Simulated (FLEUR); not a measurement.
# Collinear magnetic orders of CrCuO2 with FLEUR, part 2 of 3

Aim: find out whether CrCuO2 carries moments, and which collinear order costs least.

FLEUR MaX-R8.1; PBE with U = 3.5 eV on Cr d and U = 6 eV on Cu d; all-electron FLAPW, Dirac cores, scalar-relativistic bands.

So far, largest spin moment in the muffin-tin sphere (μB): step 2 (start 1: ferro ++) 2.93; step 3 (order 2, typed as antiferro q=(0,1/2,1/2) +-+-) 2.89; step 4 (order 3, typed as antiferro q=(0,0,1/2) +-+-) 2.89.

### 5. Order 4, typed as antiferro q=(1/2,1/2,1/2) +-+-

Another pattern of signs weighs the neighbour shells otherwise.

This order needs a doubled cell of 8 atoms. The mesh is halved along the doubled vector, so that both cells sample the same points. The k list default-1 (kpts.xml, not shown) is a Γ-centred 5×10×10 mesh.

File inp.xml:

```
<?xml version="1.0" encoding="UTF-8" standalone="no"?>
<fleurInput fleurInputVersion="0.39">
   <comment>
      CrCuO2
   </comment>
   <calculationSetup>
      <cutoffs Kmax="4.4" Gmax="13.2" GmaxXC="13.2" numbands="0"/>
      <scfLoop itmax="120" minDistance="0.0001" maxIterBroyd="15" imix="Anderson" alpha="0.05" precondParam="0.0" spinf="2.0" sdNocoIR="T"/>
      <coreElectrons ctail="T" frcor="F" kcrel="0" coretail_lmax="0"/>
      <xcFunctional name="pbe" relativisticCorrections="F"/>
      <magnetism jspins="2"/>
      <soc l_soc="F" theta="0.0" phi="0.0" spav="F"/>
      <expertModes spex="0" secvar="F"/>
      <geometryOptimization l_f="F" forcealpha="1.0" forcemix="BFGS" epsdisp="0.00001" epsforce="0.00001"/>
      <ldaU l_linMix="F" mixParam="0.05" spinf="1.0"/>
   </calculationSetup>
   <cell>
      <bzIntegration valenceElectrons="74.0" mode="hist" fermiSmearingEnergy="0.00183747">
         <kPointListSelection listName="default-1"/>
         <xi:include xmlns:xi="http://www.w3.org/2001/XInclude" href="kpts.xml"> </xi:include>
      </bzIntegration>
      <xi:include xmlns:xi="http://www.w3.org/2001/XInclude" href="sym.xml"> </xi:include>
      <bulkLattice scale="1.0">
         <bravaisMatrix>
            <row-1>    5.6189116588856391     3.2440801587944144    21.5428778204400011</row-1>
            <row-2>    0.0000000000000000     3.2440801587944144    21.5428778204400011</row-2>
            <row-3>    2.8094558294428196    -1.6220400793972072    21.5428778204400011</row-3>
         </bravaisMatrix>
      </bulkLattice>
   </cell>
   <atomSpecies>
      <species name="Chromium (3.000" element="Cr" atomicNumber="24">
         <mtSphere radius="2.44" gridPoints="807" logIncrement="0.015"/>
         <atomicCutoffs lmax="10" lnonsphr="8"/>
         <electronConfig flipSpins="F">
            <coreConfig>(1s1/2) (2s1/2) (2p1/2) (2p3/2)</coreConfig>
            <valenceConfig>(3s1/2) (3p1/2) (3p3/2) (4s1/2) (3d3/2) (3d5/2)</valenceConfig>
            <stateOccupation state="(4s1/2)" spinUp="0.5" spinDown="0.5"/>
            <stateOccupation state="(3d3/2)" spinUp="1.0" spinDown="1.0"/>
            <stateOccupation state="(3d5/2)" spinUp="3.0" spinDown="0.0"/>
         </electronConfig>
         <energyParameters s="4" p="4" d="3" f="4"/>
         <ldaU l="2" U="3.5" J="0.0" l_amf="F"/>
         <lo type="SCLO" l="0" n="3" eDeriv="0"/>
         <lo type="SCLO" l="1" n="3" eDeriv="0"/>
      </species>
      <species name="Chromium (-3.000" element="Cr" atomicNumber="24">
         <mtSphere radius="2.44" gridPoints="807" logIncrement="0.015"/>
         <atomicCutoffs lmax="10" lnonsphr="8"/>
         <electronConfig flipSpins="F">
            <coreConfig>(1s1/2) (2s1/2) (2p1/2) (2p3/2)</coreConfig>
            <valenceConfig>(3s1/2) (3p1/2) (3p3/2) (4s1/2) (3d3/2) (3d5/2)</valenceConfig>
            <stateOccupation state="(4s1/2)" spinUp="0.5" spinDown="0.5"/>
            <stateOccupation state="(3d3/2)" spinUp="1.0" spinDown="1.0"/>
            <stateOccupation state="(3d5/2)" spinUp="0.0" spinDown="3.0"/>
         </electronConfig>
         <energyParameters s="4" p="4" d="3" f="4"/>
         <ldaU l="2" U="3.5" J="0.0" l_amf="F"/>
         <lo type="SCLO" l="0" n="3" eDeriv="0"/>
         <lo type="SCLO" l="1" n="3" eDeriv="0"/>
      </species>
      <species name="Copper (Cu1.001" element="Cu" atomicNumber="29">
         <mtSphere radius="2.17" gridPoints="717" logIncrement="0.017"/>
         <atomicCutoffs lmax="8" lnonsphr="6"/>
         <electronConfig flipSpins="F">
            <coreConfig>(1s1/2) (2s1/2) (2p1/2) (2p3/2) (3s1/2) (3p1/2) (3p3/2)</coreConfig>
            <valenceConfig>(4s1/2) (3d3/2) (3d5/2)</valenceConfig>
            <stateOccupation state="(4s1/2)" spinUp="1.0" spinDown="0.0"/>
         </electronConfig>
         <energyParameters s="4" p="4" d="3" f="4"/>
         <ldaU l="2" U="6.0" J="0.0" l_amf="F"/>
      </species>
      <species name="Copper (Cu-1.001" element="Cu" atomicNumber="29">
         <mtSphere radius="2.17" gridPoints="717" logIncrement="0.017"/>
         <atomicCutoffs lmax="8" lnonsphr="6"/>
         <electronConfig flipSpins="F">
            <coreConfig>(1s1/2) (2s1/2) (2p1/2) (2p3/2) (3s1/2) (3p1/2) (3p3/2)</coreConfig>
            <valenceConfig>(4s1/2) (3d3/2) (3d5/2)</valenceConfig>
            <stateOccupation state="(4s1/2)" spinUp="0.0" spinDown="1.0"/>
         </electronConfig>
         <energyParameters s="4" p="4" d="3" f="4"/>
         <ldaU l="2" U="6.0" J="0.0" l_amf="F"/>
      </species>
      <species name="Oxygen (O)" element="O" atomicNumber="8">
         <mtSphere radius="1.23" gridPoints="407" logIncrement="0.026"/>
         <atomicCutoffs lmax="6" lnonsphr="4"/>
         <electronConfig flipSpins="F">
            <coreConfig>(1s1/2)</coreConfig>
            <valenceConfig>(2s1/2) (2p1/2) (2p3/2)</valenceConfig>
            <stateOccupation state="(2p1/2)" spinUp="0.666667" spinDown="0.666667"/>
            <stateOccupation state="(2p3/2)" spinUp="1.333333" spinDown="1.333333"/>
         </electronConfig>
         <energyParameters s="2" p="2" d="3" f="4"/>
      </species>
   </atomSpecies>
   <atomGroups>
      <atomGroup species="Chromium (3.000">
         <relPos label="                   1">-1.000/4.000 1.000/2.000 1.000/2.000</relPos>
         <force calculate="T" relaxXYZ="TTT"/>
      </atomGroup>
      <atomGroup species="Chromium (-3.000">
         <relPos label="                   2">1.000/4.000 1.000/2.000 1.000/2.000</relPos>
         <force calculate="T" relaxXYZ="TTT"/>
      </atomGroup>
      <atomGroup species="Copper (Cu1.001">
         <relPos label="                   3">.0000000000 .0000000000 .0000000000</relPos>
         <force calculate="T" relaxXYZ="TTT"/>
      </atomGroup>
      <atomGroup species="Copper (Cu-1.001">
         <relPos label="                   4">1.000/2.000 .0000000000 .0000000000</relPos>
         <force calculate="T" relaxXYZ="TTT"/>
      </atomGroup>
      <atomGroup species="Oxygen (O)">
         <relPos label="                   5">-.0539600000 .1079200000 .1079200000</relPos>
         <force calculate="T" relaxXYZ="TTT"/>
      </atomGroup>
      <atomGroup species="Oxygen (O)">
         <relPos label="                   6">.4460400000 .1079200000 .1079200000</relPos>
         <force calculate="T" relaxXYZ="TTT"/>
      </atomGroup>
      <atomGroup species="Oxygen (O)">
         <relPos label="                   7">-.4460400000 -.1079200000 -.1079200000</relPos>
         <force calculate="T" relaxXYZ="TTT"/>
      </atomGroup>
      <atomGroup species="Oxygen (O)">
         <relPos label="                   8">.0539600000 -.1079200000 -.1079200000</relPos>
         <force calculate="T" relaxXYZ="TTT"/>
      </atomGroup>
   </atomGroups>
   <output dos="F" band="F" slice="F">
      <bandDOS minEnergy="-.5*Htr" maxEnergy="0.5*Htr" sigma="0.015" storeEVData="T"/>
      <plotting iplot="0" polar="F">
         <plot TwoD="T" vec1="  1.0  0.0  0.0" vec2="  0.0  1.0  0.0" vec3="  0.0  0.0  1.0" zero="  0.0  0.0  0.0" file="plot"/>
      </plotting>
      <moessbauerParams electricFieldGradient="F" isomerShift="F" coreHyperfine="F" valenceHyperfine="F"/>
   </output>
</fleurInput>
```

File crystal.txt:

```
CrCuO2
&input film=F cartesian=F /
2.97340000000  1.71669329040  11.40000000000
0.00000000000  1.71669329040  11.40000000000
1.48670000000  -0.85834664520  11.40000000000
1.8897261246
1.0 1.0 1.0

8
24 0.75000000000  0.50000000000  0.50000000000 : 3.000
24 0.25000000000  0.50000000000  0.50000000000 : -3.000
29 0.00000000000  0.00000000000  0.00000000000 : 1.001
29 0.50000000000  0.00000000000  0.00000000000 : -1.001
8 0.94604000000  0.10792000000  0.10792000000
8 0.44604000000  0.10792000000  0.10792000000
8 0.55396000000  0.89208000000  0.89208000000
8 0.05396000000  0.89208000000  0.89208000000

&kpt div1=5 div2=10 div3=10 gamma=T /
```

Launch:

```sh
> OMP_NUM_THREADS=1 inpgen -f crystal.txt > inpgen.log  # inp.xml is then edited as shown
> OMP_NUM_THREADS=1 mpirun -n 4 fleur_MPI > fleur.log
```

The job ended after 21 min (4 MPI ranks of Intel Xeon 6975P-C (Granite Rapids), shared host; peak memory 1.5 GiB).

The run was cut off at its time limit.

After 25 cycles the density distance stands at 7.3e-4 me/bohr³, still falling.

### 6. Order 5, typed as antiferro q=(0,1/2,1/2) +--+

This order needs a doubled cell of 8 atoms. The mesh is halved along the doubled vector, so that both cells sample the same points. The k list default-1 (kpts.xml, not shown) is a Γ-centred 10×5×10 mesh.

inp.xml, as its differences from that of step 5:

```diff
@@ -24,5 +24,5 @@
          <bravaisMatrix>
-            <row-1>    5.6189116588856391     3.2440801587944144    21.5428778204400011</row-1>
-            <row-2>    0.0000000000000000     3.2440801587944144    21.5428778204400011</row-2>
-            <row-3>    2.8094558294428196    -1.6220400793972072    21.5428778204400011</row-3>
+            <row-1>    2.8094558294428196     1.6220400793972072    10.7714389102200006</row-1>
+            <row-2>   -5.6189116588856391     3.2440801587944144    21.5428778204400011</row-2>
+            <row-3>   -2.8094558294428196    -1.6220400793972072    21.5428778204400011</row-3>
          </bravaisMatrix>
@@ -61,2 +61,13 @@
       </species>
+      <species name="Copper (Cu-1.001" element="Cu" atomicNumber="29">
+         <mtSphere radius="2.17" gridPoints="717" logIncrement="0.017"/>
+         <atomicCutoffs lmax="8" lnonsphr="6"/>
+         <electronConfig flipSpins="F">
+            <coreConfig>(1s1/2) (2s1/2) (2p1/2) (2p3/2) (3s1/2) (3p1/2) (3p3/2)</coreConfig>
+            <valenceConfig>(4s1/2) (3d3/2) (3d5/2)</valenceConfig>
+            <stateOccupation state="(4s1/2)" spinUp="0.0" spinDown="1.0"/>
+         </electronConfig>
+         <energyParameters s="4" p="4" d="3" f="4"/>
+         <ldaU l="2" U="6.0" J="0.0" l_amf="F"/>
+      </species>
       <species name="Copper (Cu1.001" element="Cu" atomicNumber="29">
@@ -68,13 +79,2 @@
             <stateOccupation state="(4s1/2)" spinUp="1.0" spinDown="0.0"/>
-         </electronConfig>
-         <energyParameters s="4" p="4" d="3" f="4"/>
-         <ldaU l="2" U="6.0" J="0.0" l_amf="F"/>
-      </species>
-      <species name="Copper (Cu-1.001" element="Cu" atomicNumber="29">
-         <mtSphere radius="2.17" gridPoints="717" logIncrement="0.017"/>
-         <atomicCutoffs lmax="8" lnonsphr="6"/>
-         <electronConfig flipSpins="F">
-            <coreConfig>(1s1/2) (2s1/2) (2p1/2) (2p3/2) (3s1/2) (3p1/2) (3p3/2)</coreConfig>
-            <valenceConfig>(4s1/2) (3d3/2) (3d5/2)</valenceConfig>
-            <stateOccupation state="(4s1/2)" spinUp="0.0" spinDown="1.0"/>
          </electronConfig>
@@ -97,3 +97,3 @@
       <atomGroup species="Chromium (3.000">
-         <relPos label="                   1">-1.000/4.000 1.000/2.000 1.000/2.000</relPos>
+         <relPos label="                   1">1.000/2.000 .0000000000 1.000/2.000</relPos>
          <force calculate="T" relaxXYZ="TTT"/>
@@ -101,3 +101,7 @@
       <atomGroup species="Chromium (-3.000">
-         <relPos label="                   2">1.000/4.000 1.000/2.000 1.000/2.000</relPos>
+         <relPos label="                   2">1.000/2.000 1.000/2.000 1.000/2.000</relPos>
+         <force calculate="T" relaxXYZ="TTT"/>
+      </atomGroup>
+      <atomGroup species="Copper (Cu-1.001">
+         <relPos label="                   3">.0000000000 .0000000000 .0000000000</relPos>
          <force calculate="T" relaxXYZ="TTT"/>
@@ -105,7 +109,3 @@
       <atomGroup species="Copper (Cu1.001">
-         <relPos label="                   3">.0000000000 .0000000000 .0000000000</relPos>
-         <force calculate="T" relaxXYZ="TTT"/>
-      </atomGroup>
-      <atomGroup species="Copper (Cu-1.001">
-         <relPos label="                   4">1.000/2.000 .0000000000 .0000000000</relPos>
+         <relPos label="                   4">.0000000000 1.000/2.000 .0000000000</relPos>
          <force calculate="T" relaxXYZ="TTT"/>
@@ -113,3 +113,4 @@
       <atomGroup species="Oxygen (O)">
-         <relPos label="                   5">-.0539600000 .1079200000 .1079200000</relPos>
+         <relPos label="                   5">.1079200000 .0000000000 .1079200000</relPos>
+         <relPos label="                   7">-.1079200000 .0000000000 -.1079200000</relPos>
          <force calculate="T" relaxXYZ="TTT"/>
@@ -117,11 +118,4 @@
       <atomGroup species="Oxygen (O)">
-         <relPos label="                   6">.4460400000 .1079200000 .1079200000</relPos>
-         <force calculate="T" relaxXYZ="TTT"/>
-      </atomGroup>
-      <atomGroup species="Oxygen (O)">
-         <relPos label="                   7">-.4460400000 -.1079200000 -.1079200000</relPos>
-         <force calculate="T" relaxXYZ="TTT"/>
-      </atomGroup>
-      <atomGroup species="Oxygen (O)">
-         <relPos label="                   8">.0539600000 -.1079200000 -.1079200000</relPos>
+         <relPos label="                   6">.1079200000 1.000/2.000 .1079200000</relPos>
+         <relPos label="                   8">-.1079200000 1.000/2.000 -.1079200000</relPos>
          <force calculate="T" relaxXYZ="TTT"/>
```

File crystal.txt:

```
CrCuO2
&input film=F cartesian=F /
1.48670000000  0.85834664520  5.70000000000
-2.97340000000  1.71669329040  11.40000000000
-1.48670000000  -0.85834664520  11.40000000000
1.8897261246
1.0 1.0 1.0

8
24 0.50000000000  0.00000000000  0.50000000000 : 3.000
24 0.50000000000  0.50000000000  0.50000000000 : -3.000
29 0.00000000000  0.00000000000  0.00000000000 : -1.001
29 0.00000000000  0.50000000000  0.00000000000 : 1.001
8 0.10792000000  0.00000000000  0.10792000000
8 0.10792000000  0.50000000000  0.10792000000
8 0.89208000000  0.00000000000  0.89208000000
8 0.89208000000  0.50000000000  0.89208000000

&kpt div1=10 div2=5 div3=10 gamma=T /
```

It took 20 min on 4 MPI ranks; peak memory 1.1 GiB.

The run was cut off at its time limit.

After 25 cycles the density distance stands at 2.5e-4 me/bohr³, still falling.

### 7. Run 6 (ferri +-)

The k list default-1 (kpts.xml, not shown) is a Γ-centred 10×10×10 mesh. The seed on Cu dies away in this run, so the pattern is judged on the other seeded atoms.

File inp.xml:

```
<?xml version="1.0" encoding="UTF-8" standalone="no"?>
<fleurInput fleurInputVersion="0.39">
   <comment>
      CrCuO2
   </comment>
   <calculationSetup>
      <cutoffs Kmax="4.4" Gmax="13.2" GmaxXC="13.2" numbands="0"/>
      <scfLoop itmax="120" minDistance="0.0001" maxIterBroyd="15" imix="Anderson" alpha="0.05" precondParam="0.0" spinf="2.0" sdNocoIR="T"/>
      <coreElectrons ctail="T" frcor="F" kcrel="0" coretail_lmax="0"/>
      <xcFunctional name="pbe" relativisticCorrections="F"/>
      <magnetism jspins="2"/>
      <soc l_soc="F" theta="0.0" phi="0.0" spav="F"/>
      <expertModes spex="0" secvar="F"/>
      <geometryOptimization l_f="F" forcealpha="1.0" forcemix="BFGS" epsdisp="0.00001" epsforce="0.00001"/>
      <ldaU l_linMix="F" mixParam="0.05" spinf="1.0"/>
   </calculationSetup>
   <cell>
      <bzIntegration valenceElectrons="37.0" mode="hist" fermiSmearingEnergy="0.00183747">
         <kPointListSelection listName="default-1"/>
         <xi:include xmlns:xi="http://www.w3.org/2001/XInclude" href="kpts.xml"> </xi:include>
      </bzIntegration>
      <xi:include xmlns:xi="http://www.w3.org/2001/XInclude" href="sym.xml"> </xi:include>
      <bulkLattice scale="1.0">
         <bravaisMatrix>
            <row-1>    2.8094558294428196     1.6220400793972072    10.7714389102200006</row-1>
            <row-2>   -2.8094558294428196     1.6220400793972072    10.7714389102200006</row-2>
            <row-3>    0.0000000000000000    -3.2440801587944144    10.7714389102200006</row-3>
         </bravaisMatrix>
      </bulkLattice>
   </cell>
   <atomSpecies>
      <species name="Chromium (3.000" element="Cr" atomicNumber="24">
         <mtSphere radius="2.44" gridPoints="807" logIncrement="0.015"/>
         <atomicCutoffs lmax="10" lnonsphr="8"/>
         <electronConfig flipSpins="F">
            <coreConfig>(1s1/2) (2s1/2) (2p1/2) (2p3/2)</coreConfig>
            <valenceConfig>(3s1/2) (3p1/2) (3p3/2) (4s1/2) (3d3/2) (3d5/2)</valenceConfig>
            <stateOccupation state="(4s1/2)" spinUp="0.5" spinDown="0.5"/>
            <stateOccupation state="(3d3/2)" spinUp="1.0" spinDown="1.0"/>
            <stateOccupation state="(3d5/2)" spinUp="3.0" spinDown="0.0"/>
         </electronConfig>
         <energyParameters s="4" p="4" d="3" f="4"/>
         <ldaU l="2" U="3.5" J="0.0" l_amf="F"/>
         <lo type="SCLO" l="0" n="3" eDeriv="0"/>
         <lo type="SCLO" l="1" n="3" eDeriv="0"/>
      </species>
      <species name="Copper (Cu-1.001" element="Cu" atomicNumber="29">
         <mtSphere radius="2.17" gridPoints="717" logIncrement="0.017"/>
         <atomicCutoffs lmax="8" lnonsphr="6"/>
         <electronConfig flipSpins="F">
            <coreConfig>(1s1/2) (2s1/2) (2p1/2) (2p3/2) (3s1/2) (3p1/2) (3p3/2)</coreConfig>
            <valenceConfig>(4s1/2) (3d3/2) (3d5/2)</valenceConfig>
            <stateOccupation state="(4s1/2)" spinUp="0.0" spinDown="1.0"/>
         </electronConfig>
         <energyParameters s="4" p="4" d="3" f="4"/>
         <ldaU l="2" U="6.0" J="0.0" l_amf="F"/>
      </species>
      <species name="Oxygen (O)" element="O" atomicNumber="8">
         <mtSphere radius="1.23" gridPoints="407" logIncrement="0.026"/>
         <atomicCutoffs lmax="6" lnonsphr="4"/>
         <electronConfig flipSpins="F">
            <coreConfig>(1s1/2)</coreConfig>
            <valenceConfig>(2s1/2) (2p1/2) (2p3/2)</valenceConfig>
            <stateOccupation state="(2p1/2)" spinUp="0.666667" spinDown="0.666667"/>
            <stateOccupation state="(2p3/2)" spinUp="1.333333" spinDown="1.333333"/>
         </electronConfig>
         <energyParameters s="2" p="2" d="3" f="4"/>
      </species>
   </atomSpecies>
   <atomGroups>
      <atomGroup species="Chromium (3.000">
         <relPos label="                   1">1.000/2.000 1.000/2.000 1.000/2.000</relPos>
         <force calculate="T" relaxXYZ="TTT"/>
      </atomGroup>
      <atomGroup species="Copper (Cu-1.001">
         <relPos label="                   2">.0000000000 .0000000000 .0000000000</relPos>
         <force calculate="T" relaxXYZ="TTT"/>
      </atomGroup>
      <atomGroup species="Oxygen (O)">
         <relPos label="                   3">.1079200000 .1079200000 .1079200000</relPos>
         <relPos label="                   4">-.1079200000 -.1079200000 -.1079200000</relPos>
         <force calculate="T" relaxXYZ="TTT"/>
      </atomGroup>
   </atomGroups>
   <output dos="F" band="F" slice="F">
      <bandDOS minEnergy="-.5*Htr" maxEnergy="0.5*Htr" sigma="0.015" storeEVData="T"/>
      <plotting iplot="0" polar="F">
         <plot TwoD="T" vec1="  1.0  0.0  0.0" vec2="  0.0  1.0  0.0" vec3="  0.0  0.0  1.0" zero="  0.0  0.0  0.0" file="plot"/>
      </plotting>
      <moessbauerParams electricFieldGradient="F" isomerShift="F" coreHyperfine="F" valenceHyperfine="F"/>
   </output>
</fleurInput>
```

File crystal.txt:

```
CrCuO2
&input film=F cartesian=F /
1.48670000000  0.85834664520  5.70000000000
-1.48670000000  0.85834664520  5.70000000000
0.00000000000  -1.71669329040  5.70000000000
1.8897261246
1.0 1.0 1.0

4
24 0.50000000000  0.50000000000  0.50000000000 : 3.000
29 0.00000000000  0.00000000000  0.00000000000 : -1.001
8 0.10792000000  0.10792000000  0.10792000000
8 0.89208000000  0.89208000000  0.89208000000

&kpt div1=10 div2=10 div3=10 gamma=T /
```

Run time: 90 s. Hardware: 4 MPI ranks; peak memory 0.36 GiB; 6 min of CPU time.

Numbers from this step:

* free energy: -77723.3226 eV
* program's band gap on this mesh (in a metal only a level spacing): 2.033 eV
* magnetization: 3 μB
* final state: ferromagnetic
* largest moment: 2.931 μB

It lies level with the first start, and its largest moment is 2.93 μB against 2.93 μB.

(Part 2 of 3 ends here.)

[Logs and program files are shortened in this print: banners, set-up blocks, solver, clock and traceback lines can be left out without a mark of their own.]

[Logs are printed without paths, hosts, clocks, repeated set-up lines and the standing remarks that a program may print on its own settings, such as how far it seeks lower states.]

[Hosts, paths, dates, database ids (printed as entryN), source tags and the programs' standing remarks are cut or masked in the printed files.]

[Where a cell is said to come from a database of computed structures, the database is the Materials Project.]
